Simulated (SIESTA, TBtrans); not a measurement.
# Transport through 7 layers of MgO(001) between V(100) leads (relaxed at zero bias, lead layers held)

A study of how the conductance of 7 layers of MgO(001) between V(100) leads (relaxed at zero bias, lead layers held) changes with the level of theory. The current runs along the third cell vector; the first and last atoms are layers of the leads.

Method: PBE, numerical atomic orbitals (DZP), PseudoDojo norm-conserving files converted to PSML; other levels are named step by step, in the first sound run; inputs show where later runs differ, in SIESTA 5.4.2 and TBtrans 5.4.2.

**1. The starting structure**

The cell holds 31 atoms: 17 V, 7 O and 7 Mg. Its edges and angles: a = 2.990 Å, b = 2.990 Å, c = 40.940 Å, α = 90.0°, β = 90.0°, γ = 90.0°. Regions: left electrode layer, 6 atoms (6 V); scattering region, 19 atoms (5 V, 7 O and 7 Mg); right electrode layer, 6 atoms (6 V). The structure's axis is c.

**2. Relaxation with the leads held**

The cell was put together by a script, and a conductance hangs on how the channel binds, so the channel relaxes first, in a cell of fixed length. The input lists the atoms that are held; the electrode layers are among them, since they must match the electrode run.

File RELAX.fdf:

```
SystemLabel RELAX
NumberOfAtoms 31
NumberOfSpecies 3
%block ChemicalSpeciesLabel
  1 23 V
  2 8 O
  3 12 Mg
%endblock ChemicalSpeciesLabel
LatticeConstant 1.0 Ang
%block LatticeVectors
  2.990000 0.000000 0.000000
  0.000000 2.990000 0.000000
  0.000000 0.000000 40.940000
%endblock LatticeVectors
AtomicCoordinatesFormat Ang
%block AtomicCoordinatesAndAtomicSpecies
  0.000000 0.000000 0.747500 1
  1.495000 1.495000 2.242500 1
  0.000000 0.000000 3.737500 1
  1.495000 1.495000 5.232500 1
  0.000000 0.000000 6.727500 1
  1.495000 1.495000 8.222500 1
  0.000000 0.000000 9.717500 1
  1.495000 1.495000 11.212500 1
  1.495000 1.495000 13.362500 2
  0.000000 0.000000 13.362500 3
  0.000000 0.000000 15.482500 2
  1.495000 1.495000 15.482500 3
  1.495000 1.495000 17.602500 2
  0.000000 0.000000 17.602500 3
  0.000000 0.000000 19.722500 2
  1.495000 1.495000 19.722500 3
  1.495000 1.495000 21.842500 2
  0.000000 0.000000 21.842500 3
  0.000000 0.000000 23.962500 2
  1.495000 1.495000 23.962500 3
  1.495000 1.495000 26.082500 2
  0.000000 0.000000 26.082500 3
  1.495000 1.495000 28.232500 1
  0.000000 0.000000 29.727500 1
  1.495000 1.495000 31.222500 1
  0.000000 0.000000 32.717500 1
  1.495000 1.495000 34.212500 1
  0.000000 0.000000 35.707500 1
  1.495000 1.495000 37.202500 1
  0.000000 0.000000 38.697500 1
  1.495000 1.495000 40.192500 1
%endblock AtomicCoordinatesAndAtomicSpecies
XC.Functional GGA
XC.Authors PBE
PAO.BasisSize DZP
PAO.EnergyShift 0.01 Ry
PAO.SplitNorm 0.15
Mesh.Cutoff 200 Ry
ElectronicTemperature 1200 K
Spin non-polarized
MaxSCFIterations 100
SCF.MustConverge false
SCF.DM.Tolerance 0.001
SCF.H.Tolerance 0.01 eV
SCF.Mixer.Method Pulay
SCF.Mixer.Weight 0.1
SCF.Mixer.History 8
WriteMullikenPop 1
%block kgrid.MonkhorstPack
  4 0 0 0.0
  0 4 0 0.0
  0 0 1 0.0
%endblock kgrid.MonkhorstPack
Diag.ParallelOverK true
MD.TypeOfRun Broyden
MD.Steps 14
MD.MaxForceTol 0.1 eV/Ang
MD.MaxDispl 0.15 Ang
Geometry.Must.Converge false
WriteForces true
WriteMDXmol true
%block Geometry.Constraints
  atom [1 -- 6]
  atom [26 -- 31]
%endblock Geometry.Constraints
```

On the command line:

```
$ OMP_NUM_THREADS=1 mpirun -n 4 siesta RELAX.fdf > relax.out
```

What it wrote:

```text
[set-up: chosen lines alone; mixer, timer, moment and ruler lines and repeats of a warning are left out throughout]
                           *  WELCOME TO SIESTA  *
reinit: Reading from file RELAX.fdf
reinit: System Label: RELAX
Semicore shell(s) with  8 electrons included in the valence for V
Semicore shell(s) with  8 electrons included in the valence for Mg
%block PAO.Basis                 # Define Basis set
# WARNING: This information might be incomplete!
V                     5                    # Species label, number of l-shells
 n=3   0   1                         # n, l, Nzeta
   2.705
   1.000
 n=4   0   2                         # n, l, Nzeta
   7.341      5.463
   1.000      1.000
 n=3   1   1                         # n, l, Nzeta
   3.021
   1.000
 n=4   1   1                         # n, l, Nzeta
   7.341
   1.000
 n=3   2   2                         # n, l, Nzeta
   4.839      3.154
   1.000      1.000
O                     2                    # Species label, number of l-shells
 n=2   0   2                         # n, l, Nzeta
   3.532      2.299
   1.000      1.000
 n=2   1   2 P   1                   # n, l, Nzeta, Polarization, NzetaPol
   4.300      2.782
   1.000      1.000
Mg                    4                    # Species label, number of l-shells
 n=2   0   1                         # n, l, Nzeta
   2.332
   1.000
 n=3   0   2                         # n, l, Nzeta
   7.124      5.248
   1.000      1.000
 n=2   1   1                         # n, l, Nzeta
   2.593
   1.000
 n=3   1   1                         # n, l, Nzeta
   7.124
   1.000
%endblock PAO.Basis
siesta: System type = bulk
initatomlists: Number of atoms, orbitals, and projectors:     31   477   453
redata: Spin configuration                          = none
redata: Mesh Cutoff                                 =   200.0000 Ry
redata: Max. number of SCF Iter                     =      100
Total number of electrons:   333.000000
siesta: k-grid: Number of k-points = 11
  [ 1 -- 6 ]
  [ 26 -- 31 ]
                        Begin Broyden opt. move =      0
Attempting to read DM from file... Failed...
InitMesh: MESH = 30 x 30 x 360 = 324000
InitMesh: Mesh cutoff (required, used) =   200.000   213.703 Ry
[...]
iscf     Eharris(eV)        E_KS(eV)     FreeEng(eV)     dDmax    Ef(eV) dHmax(eV)
   scf:    1   -47704.992605   -48366.240975   -48366.753304  1.300084 -5.078001120.825572
   scf:    2   220039.046410    38446.779497    38446.256572  8.673609 -3.219604**********
   scf:    3   -65218.356500   -47230.372500   -47231.414076  8.580968 -5.255709325.950609
   scf:    4   -47701.711939   -48493.433831   -48494.088417  1.080122 -5.123879 96.278133
   scf:    5   -48571.400379   -48554.797515   -48555.399097  0.132757 -5.201916 44.666253
   scf:    6   -48591.405274   -48586.064656   -48586.762754  0.131528 -5.276743 30.018598
   scf:    7   -48578.565744   -48590.294804   -48591.017748  0.053063 -5.288614 23.790544
   scf:    8   -47451.725874   -48234.912047   -48235.943757  0.583394 -5.540083173.965919
   scf:    9   -48380.544946   -48586.528826   -48587.329533  0.675235 -5.456341 38.613464
   scf:   10   -48600.998442   -48595.149625   -48596.006342  0.066646 -5.458756 29.455489
   scf:   11   -48458.458166   -48539.694292   -48540.447519  0.137980 -5.424463 73.366750
   scf:   12   -48560.165552   -48551.017576   -48551.791365  0.042971 -5.414326 66.421517
[... 267 or more further cycles, with the geometry moves between them ...]
   scf:   20   -48606.944896   -48606.967802   -48607.836887  0.004859 -5.341727  0.623831
   scf:   21   -48606.958429   -48606.968718   -48607.838225  0.003208 -5.339802  0.342023
   scf:   22   -48606.970427   -48606.972553   -48607.841876  0.002703 -5.339928  0.235025
   scf:   23   -48606.972481   -48606.973146   -48607.842541  0.001109 -5.339441  0.147943
   scf:   24   -48606.973173   -48606.973343   -48607.842759  0.000313 -5.339355  0.093012
   scf:   25   -48606.971260   -48606.972565   -48607.842184  0.000702 -5.338786  0.220116
   scf:   26   -48606.973072   -48606.973134   -48607.842672  0.000706 -5.338684  0.096810
   scf:   27   -48606.972797   -48606.973095   -48607.842743  0.000394 -5.338220  0.097467
   scf:   28   -48606.973287   -48606.973245   -48607.842859  0.000347 -5.338068  0.033801
   scf:   29   -48606.972624   -48606.973021   -48607.842777  0.000390 -5.337405  0.102603
   scf:   30   -48606.973109   -48606.973122   -48607.842867  0.000210 -5.337549  0.021124
   scf:   31   -48606.973201   -48606.973167   -48607.842874  0.000110 -5.337712  0.005716
SCF Convergence by DM+H criterion
max |DM_out - DM_in|         :     0.0001097604
max |H_out - H_in|      (eV) :     0.0057164472
SCF cycle converged after 31 iterations
[...]
siesta: E_KS(eV) =           -48606.9732
[...]
Max    0.096885    constrained
[...]
outcoor: Relaxed atomic coordinates (Ang):
[...]
siesta: Final energy (eV):
siesta:  Band Struct. =  -11341.428021
siesta:       Kinetic =   22719.434428
siesta:       Hartree =   16247.241151
siesta:         Edftu =       0.000000
siesta:       Eso     =       0.000000
siesta:    Ext. field =       0.000000
siesta:         Exch. =   -7159.488275
siesta:         Corr. =    -462.110315
siesta:     Bulk bias =       0.000000
siesta:   Exch.-corr. =   -7621.598591
siesta:  Ion-electron =  -58333.619035
siesta:       Ion-ion =  -21618.431120
siesta:       Ekinion =       0.000000
siesta: D3 dispersion =       0.000000
siesta:         Total =  -48606.973167
siesta:         Fermi =      -5.337712
siesta: Atomic forces (eV/Ang):
siesta:      1   -0.000000   -0.000000   -0.026926
siesta:      2    0.000000    0.000000    0.044847
siesta:      3   -0.000000   -0.000000   -0.061735
siesta:      4    0.000000    0.000000    0.080952
siesta:      5    0.000000    0.000000   -0.101428
siesta:      6   -0.000000    0.000000    0.307514
siesta:      7   -0.000000    0.000000   -0.036308
siesta:      8   -0.000000   -0.000000   -0.066837
siesta:      9    0.000000   -0.000000   -0.042028
siesta:     10    0.000000   -0.000001   -0.010832
siesta:     11   -0.000000   -0.000000   -0.076195
siesta:     12    0.000001    0.000001   -0.018118
siesta:     13    0.000000   -0.000000   -0.042725
siesta:     14   -0.000001    0.000000   -0.013819
siesta:     15    0.000000   -0.000000   -0.013450
siesta:     16   -0.000000    0.000000    0.015209
siesta:     17   -0.000000    0.000000    0.019440
siesta:     18    0.000000   -0.000000    0.035414
siesta:     19    0.000000   -0.000000    0.096885
siesta:     20   -0.000001    0.000000    0.094986
siesta:     21    0.000000   -0.000000    0.075567
siesta:     22   -0.000000   -0.000000   -0.052187
siesta:     23    0.000000    0.000000    0.032885
siesta:     24   -0.000000    0.000000   -0.004523
siesta:     25   -0.000000    0.000000    0.016334
siesta:     26   -0.000000   -0.000000   -0.050293
siesta:     27   -0.000000    0.000000   -0.127816
siesta:     28   -0.000000    0.000000    0.055196
siesta:     29    0.000000   -0.000000   -0.044770
siesta:     30   -0.000000    0.000000    0.023549
siesta:     31    0.000000    0.000000   -0.000265
siesta: ----------------------------------------
siesta:    Tot    0.000000   -0.000000    0.108523
[...]
WARNING: BASIS_ENTHALPY and BASIS_HARRIS_ENTHALPY files are deprecated. They will be removed in future releases.
[...]
Mulliken Atomic Populations:
Atom #   charge [q] valence [e]  Species
     1    -0.000375   13.000375  V
     2    -0.001552   13.001552  V
     3     0.000517   12.999483  V
     4     0.000669   12.999331  V
     5    -0.001340   13.001340  V
     6     0.008101   12.991899  V
     7    -0.020820   13.020820  V
     8     0.197131   12.802869  V
     9    -0.834813    6.834813  O
    10     0.668611    9.331389  Mg
    11    -0.906253    6.906253  O
    12     0.897535    9.102465  Mg
    13    -0.920745    6.920745  O
    14     0.914769    9.085231  Mg
    15    -0.925183    6.925183  O
    16     0.920828    9.079172  Mg
    17    -0.917150    6.917150  O
    18     0.913942    9.086058  Mg
    19    -0.904962    6.904962  O
    20     0.897617    9.102383  Mg
    21    -0.836746    6.836746  O
    22     0.663347    9.336653  Mg
    23     0.198629   12.801371  V
    24    -0.022247   13.022247  V
    25     0.009187   12.990813  V
    26     0.001260   12.998740  V
    27    -0.000064   13.000064  V
    28    -0.000663   13.000663  V
    29    -0.000857   13.000857  V
    30    -0.000772   13.000772  V
    31     0.002402   12.997598  V
--------------------
 Total    -0.000000
[...]
Job completed
Job completed
```

Run time: 11 min. Hardware: 4 MPI ranks of Arm Neoverse V1, shared host; peak memory 1.2 GiB.

Step by step:

```tsv
step	energy less that of the first step (eV)
1	0.0000
2	-0.1147
3	-0.2625
4	-0.2880
5	-0.3036
6	-0.3147
```

The atoms that moved most (Å):

```tsv
atom	dx	dy	dz	length
V8	0.000	0.000	-0.097	0.097
V23	0.000	0.000	0.089	0.089
V24	0.000	0.000	-0.082	0.082
Mg22	0.000	0.000	0.079	0.079
V7	0.000	0.000	0.068	0.068
Mg10	0.000	0.000	-0.068	0.068
V25	0.000	0.000	-0.038	0.038
O9	0.000	0.000	-0.037	0.037
```

Final coordinates:

```xyz
31
Lattice="2.9900 0.0000 0.0000 0.0000 2.9900 0.0000 0.0000 0.0000 40.9400" Properties=species:S:1:pos:R:3 pbc="T T T"
V     0.0000    0.0000    0.7475
V     1.4950    1.4950    2.2425
V     0.0000    0.0000    3.7375
V     1.4950    1.4950    5.2325
V     0.0000    0.0000    6.7275
V     1.4950    1.4950    8.2225
V     0.0000    0.0000    9.7852
V     1.4950    1.4950   11.1151
O     1.4950    1.4950   13.3253
Mg    0.0000    0.0000   13.2949
O     0.0000    0.0000   15.4663
Mg    1.4950    1.4950   15.4694
O     1.4950    1.4950   17.6023
Mg    0.0000    0.0000   17.6096
O     0.0000    0.0000   19.7213
Mg    1.4950    1.4950   19.7184
O     1.4950    1.4950   21.8429
Mg    0.0000    0.0000   21.8415
O     0.0000    0.0000   23.9805
Mg    1.4950    1.4950   23.9812
O     1.4950    1.4950   26.1188
Mg    0.0000    0.0000   26.1615
V     1.4950    1.4950   28.3213
V     0.0000    0.0000   29.6457
V     1.4950    1.4950   31.1849
V     0.0000    0.0000   32.7175
V     1.4950    1.4950   34.2125
V     0.0000    0.0000   35.7075
V     1.4950    1.4950   37.2025
V     0.0000    0.0000   38.6975
V     1.4950    1.4950   40.1925
```

This step gave:

```yaml
free_energy: -48607.8429 eV
fermi_energy: -5.338 eV
orbitals: 477
largest_force_component_on_a_free_atom: 0.09688 eV/Å
geometry_steps: 7
```

The path lists 6 of the run's 7 geometries; the energy of the last one is missing from the table. From the first geometry to the last the energy changes by -0.323 eV.

**3. The electrode**

This step: PBE, numerical atomic orbitals (DZP), PseudoDojo norm-conserving files converted to PSML; periodic bulk run (SIESTA 5.4.2).

System of this step: principal layer of the lead. The cell holds 6 atoms: 6 V. Cell: a = 2.990 Å, b = 2.990 Å, c = 8.970 Å, α = 90.0°, β = 90.0°, γ = 90.0°. The structure's axis is c.

First the electrode alone: a periodic run of one principal layer, saved for the self-energies. Its Fermi level is the reference for all that follows.

File ELEC.fdf:

```
SystemLabel ELEC
NumberOfAtoms 6
NumberOfSpecies 3
%block ChemicalSpeciesLabel
  1 23 V
  2 8 O
  3 12 Mg
%endblock ChemicalSpeciesLabel
LatticeConstant 1.0 Ang
%block LatticeVectors
  2.990000 0.000000 0.000000
  0.000000 2.990000 0.000000
  0.000000 0.000000 8.970000
%endblock LatticeVectors
AtomicCoordinatesFormat Ang
%block AtomicCoordinatesAndAtomicSpecies
  0.000000 0.000000 0.747500 1
  1.495000 1.495000 2.242500 1
  0.000000 0.000000 3.737500 1
  1.495000 1.495000 5.232500 1
  0.000000 0.000000 6.727500 1
  1.495000 1.495000 8.222500 1
%endblock AtomicCoordinatesAndAtomicSpecies
XC.Functional GGA
XC.Authors PBE
PAO.BasisSize DZP
PAO.EnergyShift 0.01 Ry
PAO.SplitNorm 0.15
Mesh.Cutoff 300 Ry
ElectronicTemperature 300 K
Spin non-polarized
MaxSCFIterations 200
SCF.MustConverge true
SCF.DM.Tolerance 0.0001
SCF.H.Tolerance 0.001 eV
SCF.Mixer.Method Pulay
SCF.Mixer.Weight 0.05
SCF.Mixer.History 10
WriteMullikenPop 1
%block kgrid.MonkhorstPack
  10 0 0 0.0
  0 10 0 0.0
  0 0 12 0.0
%endblock kgrid.MonkhorstPack
Diag.ParallelOverK true
TS.HS.Save true
TS.DE.Save true
```

On the command line:

```
$ OMP_NUM_THREADS=1 mpirun -n 4 siesta ELEC.fdf > periodic.lead.out
```

What it wrote:

```text
[set-up: chosen lines alone; mixer, timer, moment and ruler lines and repeats of a warning are left out throughout]
                           *  WELCOME TO SIESTA  *
reinit: Reading from file ELEC.fdf
reinit: System Label: ELEC
Semicore shell(s) with  8 electrons included in the valence for V
Semicore shell(s) with  8 electrons included in the valence for Mg
%block PAO.Basis                 # Define Basis set
# WARNING: This information might be incomplete!
V                     5                    # Species label, number of l-shells
 n=3   0   1                         # n, l, Nzeta
   2.705
   1.000
 n=4   0   2                         # n, l, Nzeta
   7.341      5.463
   1.000      1.000
 n=3   1   1                         # n, l, Nzeta
   3.021
   1.000
 n=4   1   1                         # n, l, Nzeta
   7.341
   1.000
 n=3   2   2                         # n, l, Nzeta
   4.839      3.154
   1.000      1.000
O                     2                    # Species label, number of l-shells
 n=2   0   2                         # n, l, Nzeta
   3.532      2.299
   1.000      1.000
 n=2   1   2 P   1                   # n, l, Nzeta, Polarization, NzetaPol
   4.300      2.782
   1.000      1.000
Mg                    4                    # Species label, number of l-shells
 n=2   0   1                         # n, l, Nzeta
   2.332
   1.000
 n=3   0   2                         # n, l, Nzeta
   7.124      5.248
   1.000      1.000
 n=2   1   1                         # n, l, Nzeta
   2.593
   1.000
 n=3   1   1                         # n, l, Nzeta
   7.124
   1.000
%endblock PAO.Basis
siesta: System type = bulk
initatomlists: Number of atoms, orbitals, and projectors:      6   114   108
redata: Spin configuration                          = none
redata: Mesh Cutoff                                 =   300.0000 Ry
redata: Max. number of SCF Iter                     =      200
Total number of electrons:    78.000000
siesta: k-grid: Number of k-points = 660
Attempting to read DM from file... Failed...
InitMesh: MESH = 32 x 32 x 96 = 98304
InitMesh: Mesh cutoff (required, used) =   300.000   316.563 Ry
[...]
iscf     Eharris(eV)        E_KS(eV)     FreeEng(eV)     dDmax    Ef(eV) dHmax(eV)
   scf:    1   -11959.954222   -12036.269662   -12036.288496  1.303926 -5.269869  7.594590
   scf:    2   -12040.574528   -12038.461755   -12038.480502  0.026254 -5.426381  6.708131
   scf:    3   -12049.135493   -12046.202257   -12046.229291  0.187961 -6.685976  0.128820
   scf:    4   -12046.207005   -12046.207842   -12046.234335  0.006885 -6.641544  0.111483
   scf:    5   -12046.210424   -12046.209485   -12046.236016  0.011800 -6.669120  0.005116
   scf:    6   -12046.209677   -12046.209600   -12046.236062  0.001304 -6.667695  0.010356
   scf:    7   -12046.209608   -12046.209605   -12046.236071  0.000466 -6.670998  0.002498
   scf:    8   -12046.209602   -12046.209603   -12046.236072  0.000039 -6.671396  0.001246
   scf:    9   -12046.209603   -12046.209603   -12046.236072  0.000005 -6.671455  0.001036
mix: Pulay -- inversion failed, > SVD [rank/size] 4 / 8
   scf:   10   -12046.209603   -12046.209603   -12046.236072  0.000049 -6.671114  0.001761
   scf:   11   -12046.209603   -12046.209603   -12046.236072  0.000008 -6.671075  0.001820
   scf:   12   -12046.209600   -12046.209601   -12046.236072  0.000051 -6.671513  0.000526
SCF Convergence by DM+H criterion
max |DM_out - DM_in|         :     0.0000507764
max |H_out - H_in|      (eV) :     0.0005260529
SCF cycle converged after 12 iterations
[...]
siesta: E_KS(eV) =           -12046.2096
[...]
Max    0.000000    constrained
[...]
siesta: Final energy (eV):
siesta:  Band Struct. =   -2677.860837
siesta:       Kinetic =    4985.191040
siesta:       Hartree =    2337.886628
siesta:         Edftu =       0.000000
siesta:       Eso     =       0.000000
siesta:    Ext. field =       0.000000
siesta:         Exch. =   -1753.594513
siesta:         Corr. =    -116.062084
siesta:     Bulk bias =       0.000000
siesta:   Exch.-corr. =   -1869.656597
siesta:  Ion-electron =  -10451.710813
siesta:       Ion-ion =   -7047.919859
siesta:       Ekinion =       0.000000
siesta: D3 dispersion =       0.000000
siesta:         Total =  -12046.209601
siesta:         Fermi =      -6.671513
[...]
WARNING: BASIS_ENTHALPY and BASIS_HARRIS_ENTHALPY files are deprecated. They will be removed in future releases.
[...]
Mulliken Atomic Populations:
Atom #   charge [q] valence [e]  Species
     1    -0.000000   13.000000  V
     2     0.000000   13.000000  V
     3     0.000000   13.000000  V
     4    -0.000000   13.000000  V
     5    -0.000000   13.000000  V
     6     0.000000   13.000000  V
--------------------
 Total    -0.000000
[...]
Job completed
Job completed
```

The job ended after 33 s (4 MPI ranks; peak memory 0.78 GiB).

This step gave:

| Item | Value |
| --- | --- |
| free energy | -12046.2361 eV |
| Fermi energy | -6.672 eV |
| orbitals | 114 |
| largest coupling past the next principal layer | 0 eV |

SIESTA lists orbital radii in bohr. The longest on the lead's atoms, 7.34 bohr, is 3.88 Å, so two such orbitals overlap up to 7.77 Å; the nearest atoms of layers two apart are 10.68 Å apart. The projectors of the pseudopotentials let the Hamiltonian reach a little farther than the overlap.

A principal layer may touch only the next one. The stored Hamiltonian has no element past the next layer.

[end of part 1 of 3]

[Logs are printed without paths, hosts, clocks, repeated set-up lines and the standing remarks that a program may print on its own settings, such as how far it seeks lower states.]

[Hosts, paths, dates, database ids (printed as entryN), source tags and the programs' standing remarks are cut or masked in the printed files.]

[The hand estimate by Mott's formula is printed only where it lies within 25 % of the full integral.]
